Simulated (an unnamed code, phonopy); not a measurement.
# Grüneisen parameters and expansion of BiN (hypothetical, Fm-3m), part 2 of 2

Which modes of BiN (hypothetical) drive its thermal expansion? The crystal structure is hypothetical: it was made by swapping elements on a known structure type.

unnamed code; DFT PBE, scalar-relativistic, plane waves, PAW.

So far. Step 10 (Phonons, V/V0 0.985): The lowest solved frequency is -211 cm⁻¹, so the cell is unstable here and gives no valid free energy. Step 11 (Single point at a scaled cell, V/V0 1.03): The run ends at a pressure of -3.42 GPa.

## 12. Phonons, V/V0 1.03

Input file input.yaml:

```yaml
crystal:
  lattice:
    - [0.0, 2.5981265584, 2.5981265584]
    - [2.5981265584, 0.0, 2.5981265584]
    - [2.5981265584, 2.5981265584, 0.0]
  atoms:
    - { symbol: Bi, position: [0.0, 0.0, 0.0] }
    - { symbol: "N", position: [0.5, 0.5, 0.5] }
kpoints:
  mp_grid: { grid: [12, 12, 12] }
hamiltonian:
  xc: pbe
scf:
  occupations: { method: gaussian, width: 0.02 }
output:
  eigenvalues: true
phonons:
  method: dfpt
  qmesh: [4, 4, 4]
  temperatures: { t_max: 1000, t_step: 50 }
  qpath:
    path:
      - [[0.0, 0.0, 0.0], [0.5, 0.0, 0.5], [0.625, 0.25, 0.625]]
      - [[0.375, 0.375, 0.75], [0.0, 0.0, 0.0], [0.5, 0.5, 0.5], [0.5, 0.25, 0.75], [0.5, 0.0, 0.5]]
    npoints: 10
```

Command:

```sh
dft run input.yaml --threads 4 --pin off --max-ram 8192MiB --backend cpu --events-out ev --progress --plain --runs-dir out
```

Elapsed: 3.2 min, on 4 threads of Arm Neoverse V2, shared host; peak memory 2.3 GiB.

No LO-TO term. Phonon branches along the path, in cm⁻¹:

| point | branch 1 | branch 2 | branch 3 | branch 4 | branch 5 | branch 6 |
| --- | --- | --- | --- | --- | --- | --- |
| Γ | -236 | -236 | -236 | 0 | 0 | 0 |
| halfway | -164 | -164 | 68 | 68 | 94 | 298 |
| X | -186 | -183 | -183 | 94 | 94 | 150 |
| halfway | -170 | -124 | -77 | 107 | 122 | 152 |
| U | -147 | 35 | 100 | 148 | 191 | 250 |
| jump to K | -147 | 35 | 100 | 148 | 191 | 250 |
| halfway | -99 | 27 | 98 | 109 | 252 | 349 |
| Γ | -236 | -236 | -236 | 0 | 0 | 0 |
| halfway | 18 | 18 | 103 | 212 | 212 | 336 |
| L | 50 | 50 | 148 | 296 | 296 | 376 |
| halfway | 46 | 58 | 131 | 195 | 239 | 342 |
| W | -152 | -152 | 88 | 128 | 128 | 291 |
| halfway | -164 | -143 | 66 | 117 | 149 | 190 |
| X | -186 | -183 | -183 | 94 | 94 | 150 |

The lowest solved frequency is -236 cm⁻¹, so the cell is unstable here and gives no valid free energy.

## 13. Single point at a scaled cell, V/V0 0.97

The cell differs from the one that the last finished run ended in (a 3.674 → 3.602 Å, b 3.674 → 3.602 Å, c 3.674 → 3.602 Å).

input.yaml, the sections that differ from step 12:

```yaml
crystal:
  lattice:
    - [0.0, 2.5466649174, 2.5466649174]
    - [2.5466649174, 0.0, 2.5466649174]
    - [2.5466649174, 2.5466649174, 0.0]
  atoms:
    - { symbol: Bi, position: [0.0, 0.0, 0.0] }
    - { symbol: "N", position: [0.5, 0.5, 0.5] }
output:
  forces: true
  stress: true
  eigenvalues: true
# kpoints, hamiltonian, scf: as in step 12
# phonons: removed
```

Wall time 0.53 s (4 threads); peak memory 0.32 GiB.

The run ends at a pressure of 4.05 GPa.

## 14. Phonons, V/V0 0.97

input.yaml, the sections that differ from step 13:

```yaml
output:
  eigenvalues: true
phonons:
  method: dfpt
  qmesh: [4, 4, 4]
  temperatures: { t_max: 1000, t_step: 50 }
  qpath:
    path:
      - [[0.0, 0.0, 0.0], [0.5, 0.0, 0.5], [0.625, 0.25, 0.625]]
      - [[0.375, 0.375, 0.75], [0.0, 0.0, 0.0], [0.5, 0.5, 0.5], [0.5, 0.25, 0.75], [0.5, 0.0, 0.5]]
    npoints: 10
# crystal, kpoints, hamiltonian, scf: as in step 13
```

It took 3 min on 4 threads; peak memory 2.2 GiB.

The lowest solved frequency is -202 cm⁻¹, so the cell is unstable here and gives no valid free energy.

## 15. Single point at a scaled cell, V/V0 1.05

The cell differs from the one that the last finished run ended in (a 3.602 → 3.698 Å, b 3.602 → 3.698 Å, c 3.602 → 3.698 Å).

input.yaml, the sections that differ from step 14:

```yaml
crystal:
  lattice:
    - [0.0, 2.614835227, 2.614835227]
    - [2.614835227, 0.0, 2.614835227]
    - [2.614835227, 2.614835227, 0.0]
  atoms:
    - { symbol: Bi, position: [0.0, 0.0, 0.0] }
    - { symbol: "N", position: [0.5, 0.5, 0.5] }
output:
  forces: true
  stress: true
  eigenvalues: true
# kpoints, hamiltonian, scf: as in step 14
# phonons: removed
```

Wall time 0.58 s (4 threads); peak memory 0.33 GiB.

The run ends at a pressure of -5.40 GPa.

## 16. Lattice dynamics at this volume, V/V0 1.05

input.yaml, the sections that differ from step 15:

```yaml
output:
  eigenvalues: true
phonons:
  method: dfpt
  qmesh: [4, 4, 4]
  temperatures: { t_max: 1000, t_step: 50 }
  qpath:
    path:
      - [[0.0, 0.0, 0.0], [0.5, 0.0, 0.5], [0.625, 0.25, 0.625]]
      - [[0.375, 0.375, 0.75], [0.0, 0.0, 0.0], [0.5, 0.5, 0.5], [0.5, 0.25, 0.75], [0.5, 0.0, 0.5]]
    npoints: 10
# crystal, kpoints, hamiltonian, scf: as in step 15
```

Wall time 3.3 min (4 threads); peak memory 2.3 GiB.

The lowest solved frequency is -246 cm⁻¹, so the cell is unstable here and gives no valid free energy.

## 17. How the modes move with volume

This step: DFT PBE, scalar-relativistic, plane waves, PAW (phonopy 4.10.0).

Volume series, by row:

| V/V0 | V (Å³/atom) | pressure (GPa) | E - E0 (meV/atom) | gap (eV) | zero-point energy (meV/atom) | lowest on the path (cm⁻¹) | highest at Gamma without the LO-TO term (cm⁻¹) |
| --- | --- | --- | --- | --- | --- | --- | --- |
| 0.97 | 16.52 | 4.051 | 6.289 | 0.201 | - | -201.6 | 0 |
| 0.985 | 16.77 | 1.942 | 1.535 | 0.186 | - | -211.4 | 0 |
| 1 | 17.03 | 0.004 | 0 | 0.172 | - | -220.4 | 0 |
| 1.015 | 17.28 | -1.778 | 1.446 | 0.158 | - | -228.7 | 0 |
| 1.03 | 17.54 | -3.417 | 5.585 | 0.146 | - | -236.5 | 0 |
| 1.05 | 17.88 | -5.399 | 14.99 | 0.129 | - | -246.2 | 0 |

The optical frequency at Gamma without the LO-TO term, mode 1 by V/V0:

| V/V0 | optical frequency at Gamma without the LO-TO term, mode 1 (cm⁻¹) |
| --- | --- |
| 0.9700 | -202 |
| 0.9850 | -211 |
| 1.0000 | -220 |
| 1.0150 | -229 |
| 1.0300 | -236 |
| 1.0500 | -246 |

## 18. Results

- lowest frequency over the volumes: -246 cm⁻¹

What this shows: Imaginary modes appear at V/V0 = 0.97, 0.985, 1, 1.015, 1.03 and 1.05, so too few stable volumes remain for a free-energy fit. Mode Grüneisen parameters diverge near a vanishing branch and are not given. The softest solved mode at V/V0 = 1.05 is 246i cm⁻¹ at q = (0, 0, 0), and 5 of 8 solved wavevectors carry a mode beyond 8i cm⁻¹. The program warned that a few bands missed the eigensolver's threshold in at least one of the runs.

[Logs are printed without paths, hosts, clocks, repeated set-up lines and the standing remarks that a program may print on its own settings, such as how far it seeks lower states.]

[Hosts, paths, dates, database ids (printed as entryN), source tags and the programs' standing remarks are cut or masked in the printed files.]

[A step with changed settings may run another functional than the one named; its input shows which.]

[Pressures of single members of a volume series are the stress at the run's cutoff; with an incomplete basis they can lie off −dE/dV of the same runs, and they are not shown converged.]
